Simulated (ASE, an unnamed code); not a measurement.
# Antifluorite-type Li2S, displaced supercell (96 atoms): geometry optimisation, part 2 of 2

Aim: bring antifluorite-type Li2S, displaced supercell (96 atoms) to a nearby minimum of the energy and see what moves.

unnamed code; Kohn-Sham DFT, LDA, PAW (set soft_2), plane waves.

The cell: 32 S and 64 Li. The Brillouin zone is sampled at Γ only, in a cell whose shortest periodic width is 11 Å.

So far. Step 3 (Cell and atoms relaxed): The relaxation changed the energy by -52.3 meV/atom, and atoms moved by 0.15 Å r.m.s., 0.28 Å at most.

## Step 4: Structure statistics after relaxation

Bonds before and after, by the cutoffs listed below:

```csv
pair,bonds before,bonds after,mean before (Å),mean after (Å),spread before (Å),spread after (Å)
Li-S,256,256,2.479,2.412,0.128,0.000
```

Density 1.77 g/cm³, 14.41 Å³ an atom.

g(r), total and by pair (bins of 0.2 Å):

```csv
r (Å),total,Li-Li,Li-S,S-S
2.40,5.20,0.00,11.70,0.00
2.60,0.00,0.00,0.00,0.00
2.80,2.98,6.70,0.00,0.00
3.00,0.00,0.00,0.00,0.00
3.20,0.00,0.00,0.00,0.00
3.40,0.00,0.00,0.00,0.00
3.60,0.00,0.00,0.00,0.00
3.80,0.00,0.00,0.00,0.00
4.00,4.46,6.70,0.00,13.40
4.20,0.00,0.00,0.00,0.00
4.40,0.00,0.00,0.00,0.00
4.60,4.29,0.00,9.65,0.00
4.80,1.31,2.96,0.00,0.00
5.00,0.00,0.00,0.00,0.00
5.20,0.00,0.00,0.00,0.00
5.40,0.00,0.00,0.00,0.00
5.60,1.10,1.66,0.00,3.32
5.80,0.00,0.00,0.00,0.00
6.00,2.48,0.00,5.60,0.00
6.20,2.37,5.30,0.00,0.00
6.40,0.00,0.00,0.00,0.00
6.60,0.00,0.00,0.00,0.00
6.80,2.96,4.43,0.00,8.85
7.00,0.00,0.00,0.00,0.00
7.20,2.34,0.00,5.25,0.00
7.40,0.00,0.00,0.00,0.00
7.60,0.00,0.00,0.00,0.00
7.80,1.11,1.67,0.00,3.33
```

Bonds by pair of elements; cutoffs follow the first minimum of g(r), held within bounds set by covalent radii, and pairs that aren't listed don't count as bonded:

| pair A-B | cutoff (Å) | bonds | mean length (Å) | spread (Å) | shortest (Å) | B about A | A about B |
| --- | --- | --- | --- | --- | --- | --- | --- |
| Li-S | 2.83 | 256 | 2.41 | 0 | 2.41 | 4 | 8 |

How many atoms have how many bonded neighbours:

```
element  mean   4   8
     Li     4  64   0
      S     8   0  32
```

Bond angles, per cent of each kind in bins of 5°:

```csv
angle (°),Li-S-Li,S-Li-S
70–75,42.9,0.0
75–80,0.0,0.0
80–85,0.0,0.0
85–90,0.0,0.0
90–95,0.0,0.0
95–100,0.0,0.0
100–105,0.0,0.0
105–110,42.9,100.0
110–115,0.0,0.0
115–120,0.0,0.0
120–125,0.0,0.0
125–130,0.0,0.0
130–135,0.0,0.0
135–140,0.0,0.0
140–145,0.0,0.0
145–150,0.0,0.0
150–155,0.0,0.0
155–160,0.0,0.0
160–165,0.0,0.0
165–170,0.0,0.0
170–175,0.0,0.0
175–180,14.3,0.0
```

Bond angles (no mean is given where the spread exceeds 20°):

```csv
angle,count,mean (°),spread (°)
Li-S-Li,896,-,-
S-Li-S,384,110,0
```

With the cutoffs above, all Li atoms have 4 and all S atoms have 8 bonded neighbours.

## Step 5: Single point at the relaxed geometry

The electronic structure is read at the final geometry, in a run of its own.

The input, input.yaml:

```yaml
crystal:
  lattice:
    - [11.14122, -6.0e-05, -7.0e-05]
    - [-6.0e-05, 11.14124, 2.0e-05]
    - [-7.0e-05, 2.0e-05, 11.14119]
  atoms:
    - { symbol: S, position: [0.99929, 0.00072, 0.99907] }
    - { symbol: Li, position: [0.1243, 0.12574, 0.12405] }
    - { symbol: Li, position: [0.37433, 0.37577, 0.3741] }
    - { symbol: S, position: [0.99932, 0.25072, 0.24906] }
    [... 86 atom lines left out ...]
    - { symbol: S, position: [0.74933, 0.50073, 0.74905] }
    - { symbol: Li, position: [0.87431, 0.62574, 0.87405] }
    - { symbol: Li, position: [0.62431, 0.87569, 0.62403] }
    - { symbol: S, position: [0.74931, 0.75069, 0.49905] }
    - { symbol: Li, position: [0.87431, 0.87569, 0.62406] }
    - { symbol: Li, position: [0.62432, 0.62572, 0.87406] }
kpoints:
  mp_grid: { grid: [1, 1, 1] }
hamiltonian:
  xc: lda
scf:
  occupations: { method: gaussian, width: 0.025 }
output:
  forces: true
  stress: true
  populations: true
  dos:
    method: { smearing: { sigma: 0.08 } }
    de: 0.1
    projected: { site_lists: { Li: [Li], S: [S] } }
  eigenvalues: true
  write_density: true
  write_potential: true
  volumetric_format: npy
  elf: true
```

Launch:

```sh
$ dft run input.yaml --threads 4 --pin off --max-ram 8192MiB --backend cpu --events-out ev --progress --plain --runs-dir out
```

Numbers of over 12 decimals in the logs are rounded to 6 here.

What it wrote:

```text
[...]
Crystal: 96 atoms, lattice volume = 1382.923 Å³
Basis set: ecut = 420 eV, 27081 PW (Γ)
Bands: 288, of which v1, the nominal top of the filled ones, is band 192 counted from 1 (191 counted from 0)
Symmetry: 1 space group operations
[...]
k-points: 1
[...]
SCF iter   1: F=—  HF=-40865.796430 eV  |F-HF|=—  |Δ(HF+E_count)|=         —  Δρ=6.10e-3  dr2=2.74e-1  ethr=1.77e-3  ⟨swp⟩=5.0  Hψ=1077  notcnv=0  defer=36
[...]
SCF iter   7: F=-40865.416499 eV  HF=-40865.416499 eV  |F-HF|=1.89e-9  |Δ(HF+E_count)|=   1.51e-7  Δρ=1.16e-6  dr2=2.90e-8  ethr=2.60e-11  ⟨swp⟩=24.0  Hψ=2746  notcnv=0
SCF 1 converged in 7 iterations: F = -40865.416499 eV  dr2 = 2.90e-8
[...]
SCF converged after 7 iterations
Free energy (F): -40865.416499 eV
[...]
Internal energy: -40865.416499 eV  (E = F + TS)
E sigma→0 (E₀):  -40865.416499 eV
Fermi energy:    4.200552 eV
[...]
--- Forces (eV/Å), atoms counted from 1 ---
  atom   1  S      0.00056397     0.00039169    -0.00035149
  atom   2  Li     0.00014805    -0.00015385     0.00035190
  atom   3  Li    -0.00019328    -0.00027156    -0.00048714
  atom   4  S     -0.00036101     0.00004568    -0.00031997
  atom   5  Li    -0.00013479     0.00016244     0.00054533
  atom   6  Li     0.00018850    -0.00046968    -0.00020566
  atom   7  S     -0.00030396    -0.00021921    -0.00041783
  atom   8  Li     0.00031020    -0.00036512    -0.00016173
  atom   9  Li     0.00035006    -0.00015429    -0.00007376
  atom  10  S      0.00015049    -0.00039289     0.00028852
  atom  11  Li    -0.00026152    -0.00076018    -0.00000858
  atom  12  Li     0.00011767     0.00036397     0.00002142
  atom  13  S      0.00031183    -0.00010322    -0.00004193
  atom  14  Li    -0.00029916     0.00030691     0.00068575
[...]
atom  95  Li    -0.00004225     0.00026625     0.00011769
  atom  96  Li    -0.00028867     0.00025491     0.00006128
  max |Σ_I F_I| component: 2.55e-6 eV/Å
--- Stress (GPa, compression-positive) ---
        0.000438       0.000434       0.000391
        0.000434       0.000310      -0.000130
        0.000391      -0.000130       0.000628
  P = ⅓ Tr σ = 0.0005 GPa (0.005 kbar)
--- Band table (eV) ---
[...]
--- Löwdin populations: 96 sites ---
  site symbol       q [e]
     0      S      7.1313
     1     Li      2.3554
     2     Li      2.3554
[...]
95     Li      2.3554
  spilling = 0.013155 (of n_electrons = 384.000000)
```

Run time: 8.9 s. Hardware: 4 threads of Intel Xeon Platinum 8488C (Sapphire Rapids), shared host; peak memory 1.4 GiB.

Read from the output:

* free energy: -40865.4165 eV
* free energy per atom: -425.6814 eV/atom
* SCF cycles: 7
* pressure: 0.0004587 GPa
* r.m.s. force component: 0.00031 eV/Å
* longest force: 0.00102 eV/Å
* Fermi energy: 4.201 eV
* gap (highest filled to lowest empty level): 3.11 eV
* spilling of the projection: 0.01316

Löwdin charges by element (they lack the spilled electrons, 0.053 e an atom on average):

```csv
element,coordination,atoms,mean charge (e),spread,least,most
Li,all,64,0.645,0,0.645,0.645
S,all,32,-1.13,0,-1.13,-1.13
```

Density of states as counts of states in windows of 1 eV (from the Fermi level), total and the larger projections:

| from (eV) | to (eV) | total | S p | Li s | S s |
| --- | --- | --- | --- | --- | --- |
| -14 | -13 | 0.0 | 0.0 | 0.0 | 0.0 |
| -13 | -12 | 63.6 | 0.0 | 9.9 | 53.4 |
| -12 | -11 | 0.5 | 0.0 | 0.0 | 0.4 |
| -11 | -5 | 0.0 | 0.0 | 0.0 | 0.0 |
| -5 | -4 | 30.0 | 22.9 | 5.7 | 0.7 |
| -4 | -3 | 85.2 | 75.1 | 7.7 | 0.5 |
| -3 | -2 | 70.7 | 67.3 | 0.9 | 0.4 |
| -2 | -1 | 6.1 | 6.0 | 0.0 | 0.0 |
| -1 | 1 | 0.0 | 0.0 | 0.0 | 0.0 |
| 1 | 2 | 6.0 | 0.0 | 0.0 | 0.0 |
| 2 | 3 | 2.1 | 0.0 | 1.1 | 0.9 |
| 3 | 4 | 23.9 | 2.0 | 3.9 | 1.8 |
| 4 | 5 | 62.3 | 0.4 | 13.2 | 1.1 |

The curve was stored every 0.100 eV, coarse against its broadening of 0.08 eV, so these counts are rough.

The stored curve holds about 256 of the 384 electrons; the rest, give or take the few that broadening carries across the Fermi level, lie in deeper levels below its range.

The levels nearest the highest filled one (over half full), pooled over k-points and spins:

```
level less the highest filled one (eV)  occupation
                                -0.577           2
                                -0.577           2
                                -0.577           2
                               -1.0e-4           2
                                     0           2
                                     0           2
                                  3.11           0
                                  3.11           0
                                  3.11           0
                                  4.40           0
                                  4.71           0
                                  4.71           0
```

ELF in the ac plane at fractional y = 0.126, with atoms of Li within 0.2 Å of it. It is the smooth field of the valence electrons, not physical close to the nuclei.

Ten even steps from '_' (0.39 × 1e-1) to '@' (9.39 × 1e-1), each cell a mean:
```
**++::____::++****++::____::++****==..____--******--____..==**
--::__..::__..----..__::..__::----..__::..__--==--__..::__..--
..__::@@@@==________==@@@@::__..____**@@%%____..____%%@@**____
..__..**%%::__....__::##**..__....__==%%++____....__++%%==__..
++--..______--++++--______..--++==::______..==++==..______::==
##**--..__::++****++::__..--**##**++::__..==******==..__::++**
**++::____::++****++::____::++****==..____--******--____..==**
==::__..::__..----..__::..__::==--..__::..__::----__..::__..--
..__::@@@@==________==@@@@::__..____**@@%%____..____%%@@**____
..__..**%%::__....__::####..__....__--%%++__......__++%%==__..
++--..______--++++--______..--++==::______..==++==..______::==
****--..__::++****++::__..--******++::__..==**##**==..__::++**
**++::____::++****++::____::++****==..____--******--____..==**
--::__..::__..----..__::..__::----..__::..__--==--__..::__..--
..__::@@@@==________==@@@@::__..____**@@%%____..____%%@@**____
..__..**%%::__....__::##**..__....__--%%++____....__++%%==__..
++--..______--++++--______..--++==::______..==++==..______::==
##**--..__::++****++::__..--**##**++::__..==******==..__::++**
**++::____::++****++::____::++****==..____--******--____..==**
==::__..::__..----..__::..__::==--..__::..__::----__..::__..--
..__::@@@@==________==@@@@::__..____**@@%%____..____%%@@**____
..__..**%%::__....__::##**..__....__--%%++__......__++%%==__..
++--..______--++++--______..--++==::______..==++==..______::==
****--..__::++****++::__..--******++::__..==**##**==..__::++**
```
Columns run along a (11.1 Å), rows up along c (11.1 Å). Atoms in or near the plane, at fractional coordinates: Li at (0.12, 0.12), Li at (0.37, 0.12), Li at (0.37, 0.37), Li at (0.12, 0.37), Li at (0.12, 0.62), Li at (0.37, 0.62), Li at (0.37, 0.87), Li at (0.12, 0.87), Li at (0.62, 0.12), Li at (0.87, 0.12), Li at (0.87, 0.37), Li at (0.62, 0.37), Li at (0.62, 0.62), Li at (0.87, 0.62) and more.

Electrostatic potential energy in the ac plane at fractional y = 0.126, with atoms of Li within 0.2 Å of it. With pseudopotentials it is smooth inside the atoms' cores, unlike the true potential.

Values in eV, 13 rows by 16 columns, each cell a mean:
```
  6   2   1   6   6   2   1   6   6   2   1   6   6   2   1   6
  5 -15 -21   2   5 -15 -21   2   5 -15 -21   2   5 -15 -21   2
  6   1   0   6   6   1   0   6   6   1   0   6   6   1   0   6
  7   5   4   6   7   5   4   6   7   5   4   6   7   5   4   6
  5 -12 -18   3   5 -12 -18   3   5 -12 -18   3   5 -12 -18   3
  6  -3  -6   5   6  -3  -6   5   6  -3  -6   5   6  -3  -6   5
  7   6   5   7   7   6   5   7   7   6   5   7   7   6   5   7
  5  -8 -12   4   5  -8 -12   4   5  -8 -12   4   5  -8 -12   4
  5  -8 -13   4   5  -8 -13   4   5  -8 -13   4   5  -8 -13   4
  7   6   5   7   7   6   5   6   7   6   5   7   7   6   5   6
  6  -2  -5   5   6  -2  -5   5   6  -2  -5   5   6  -2  -5   5
  5 -13 -19   3   5 -13 -19   3   5 -13 -19   3   5 -13 -19   3
  7   4   4   6   7   4   4   6   7   4   4   6   7   4   4   6
```
Columns run along a (11.1 Å; values clipped at the 3rd and 97th percentile), rows up along c (11.1 Å). Atoms in or near the plane, at fractional coordinates: Li at (0.12, 0.12), Li at (0.37, 0.12), Li at (0.37, 0.37), Li at (0.12, 0.37), Li at (0.12, 0.62), Li at (0.37, 0.62), Li at (0.37, 0.87), Li at (0.12, 0.87), Li at (0.62, 0.12), Li at (0.87, 0.12), Li at (0.87, 0.37), Li at (0.62, 0.37), Li at (0.62, 0.62), Li at (0.87, 0.62) and more.

Mean Löwdin charges: Li +0.64, S -1.13 e (they miss 1.3 % of the electrons, so they add up to more than the cell's charge).

Local excerpt of 10 atoms (numbers count through the whole input) about S79, picked at random; x, y, z are measured from there.

```
atom      x      y      z  distance (Å)  bonds  Löwdin charge (e)
 S79   0.00   0.00   0.00          0.00      8              -1.13
Li80   1.39   1.39   1.39          2.41      4               0.64
Li53  -1.39  -1.39   1.39          2.41      4               0.64
Li57  -1.39  -1.39  -1.39          2.41      4               0.64
Li78   1.39   1.39  -1.39          2.41      4               0.64
Li51   1.39  -1.39   1.39          2.41      4               0.64
Li74  -1.39   1.39  -1.39          2.41      4               0.64
Li84  -1.39   1.39   1.39          2.41      4               0.64
Li59   1.39  -1.39  -1.39          2.41      4               0.64
 S52  -2.79  -2.78   0.00          3.94      8              -1.13
```

The column of bonds counts only the pairs Li-S within 2.83 Å; other neighbours, such as metal atoms beside each other in a compound, aren't counted, and periodic images can show an atom twice.

## Step 6: A changed input

The input is spoilt on purpose; the run shows how that looks.

input.yaml, the sections that differ from step 5:

```yaml
crystal:
  lattice:
    - [7.994, 0.0, 0.0]
    - [0.0, 7.994, 0.0]
    - [0.0, 0.0, 7.994]
  atoms:
    [... the 96 atom lines of step 2 ...]
scf:
  occupations: { method: gaussian, width: 0.025 }
  max_iter: 75
output:
  forces: true
# kpoints, hamiltonian: as in step 5
```

What it wrote:

```text
[...]
Crystal: 96 atoms, lattice volume = 510.849 Å³
Basis set: ecut = 420 eV, 9939 PW (Γ)
Bands: 288, of which v1, the nominal top of the filled ones, is band 192 counted from 1 (191 counted from 0)
Symmetry: 1 space group operations
[...]
k-points: 1
[...]
SCF iter   1: F=—  HF=-40469.849025 eV  |F-HF|=—  |Δ(HF+E_count)|=         —  Δρ=2.54e-2  dr2=1.03e1  ethr=1.77e-3  ⟨swp⟩=7.0  Hψ=1435  notcnv=0  defer=54
[...]
SCF iter   4: F=—  HF=-40467.123216 eV  |F-HF|=—  |Δ(HF+E_count)|=   4.86e-2  Δρ=1.09e-3  dr2=1.14e-2  ethr=5.01e-5  ⟨swp⟩=3.0  Hψ=306  notcnv=0  defer=24
automatic band count: iteration 4 solves 222 bands in place of 288: the levels show a gap, and the empty bands left out lie too high to hold charge; the band table lists the bands solved (type scf.n_extra_bands for more)
SCF iter   5: F=—  HF=-40467.120796 eV  |F-HF|=—  |Δ(HF+E_count)|=   2.42e-3  Δρ=4.14e-4  dr2=1.33e-3  ethr=2.98e-6  ⟨swp⟩=2.0  Hψ=294  notcnv=0  defer=24
[...]
SCF iter   9: F=-40467.121307 eV  HF=-40467.121307 eV  |F-HF|=2.03e-8  |Δ(HF+E_count)|=   1.61e-7  Δρ=1.84e-6  dr2=2.79e-8  ethr=1.33e-10  ⟨swp⟩=4.0  Hψ=676  notcnv=0
SCF 1 converged in 9 iterations: F = -40467.121307 eV  dr2 = 2.79e-8
[...]
SCF converged after 9 iterations
Free energy (F): -40467.121307 eV
[...]
Internal energy: -40467.121203 eV  (E = F + TS)
E sigma→0 (E₀):  -40467.121255 eV
Entropy (-TS):   -0.000104 eV (-0.001 meV/atom)
Fermi energy:    16.424748 eV
[...]
--- Forces (eV/Å), atoms counted from 1 ---
  atom   1  S     -4.62419675     4.20589745     0.23212690
  atom   2  Li    -0.64287134     1.81218098     1.80811000
  atom   3  Li     0.63418745     4.79564204    -2.32885156
  atom   4  S      4.39987646     0.50623769    -5.24694510
  atom   5  Li     0.53696759    -2.92737196     0.85948651
  atom   6  Li    -1.93686690    -0.47409088    -1.35327650
  atom   7  S     -2.52402960     4.10787732    -0.30336192
  atom   8  Li    -0.72099231    -2.67932332    -4.31330547
  atom   9  Li     2.87140888    -2.24181533     2.13672748
  atom  10  S      2.96545659     2.42137185     7.36149725
  atom  11  Li    -2.60096510    -3.28882260     1.27172610
  atom  12  Li     3.35465058     1.36877233     0.07811292
  atom  13  S      2.51254404     0.93007468    10.81204619
  atom  14  Li    -3.59215448    -1.64573665     1.49038594
[...]
atom  95  Li     2.95562465    -0.22420424    -0.55821466
  atom  96  Li     0.76812434    -1.82897257     2.94434931
  max |Σ_I F_I| component: 1.40e-4 eV/Å
```

Run time: 2.7 s. Hardware: 4 threads; peak memory 0.77 GiB.

The run converged on the changed input; its numbers don't describe the system as set up.

The fault in the input: a lattice far too small (crystal.lattice = [[7.994, 0.0, 0.0], [0.0, 7.994, 0.0], [0.0, 0.0, 7.994]]). The fix is to restore the lattice.

How far it lies from the reference, the single point at the start:

```
r.m.s. difference of force components : 2958 meV/Å
longest difference of force vectors   : 13820 meV/Å
force difference over r.m.s. force    : 769.6 %
```

## Step 7: What came out

* energy change in the relaxation: -52.27 meV/atom
* r.m.s. displacement: 0.149 Å
* largest displacement: 0.28 Å
* free energy per atom: -425.6814 eV/atom
* density: 1.765 g/cm³
* pressure: 0.0004587 GPa
* r.m.s. force component: 0.00031 eV/Å
* gap (highest filled to lowest empty level): 3.11 eV
* wall time of the 4 DFT runs: 47 s

What this shows: Relaxation lowers the energy by 52.3 meV/atom and moves atoms by 0.15 Å r.m.s.; the r.m.s. force component goes from 0.38 to 3.1e-4 eV/Å, the pressure goes from -2.0 to 4.6e-4 GPa, and the gap from 3.01 to 3.11 eV. Displacements are taken in the final cell, so they leave out its strain. By the final cutoffs no bond was broken or made. The r.m.s. move is of the size of the random displacements put into the start (0.156 Å r.m.s. in three dimensions). The cell shrank by 7.1 % in volume. First to last step the energy falls by 5.018 eV, across changes of basis; the largest move, 0.28 Å, is that of Li93. The Li-S bonds go from 2.479 Å (spread 0.128) to 2.412 Å (spread 0.000). With the cutoffs above, all Li atoms have 4 and all S atoms have 8 bonded neighbours. Between filled and empty levels lie 3.11 eV at Γ alone; the mesh holds the band edges only if they fold onto it, so the gap at this level can be narrower or closed, while local or semilocal functionals tend to narrow gaps against experiment.

[Logs are printed without paths, hosts, clocks, repeated set-up lines and the standing remarks that a program may print on its own settings, such as how far it seeks lower states.]

[Hosts, paths, dates, database ids (printed as entryN), source tags and the programs' standing remarks are cut or masked in the printed files.]
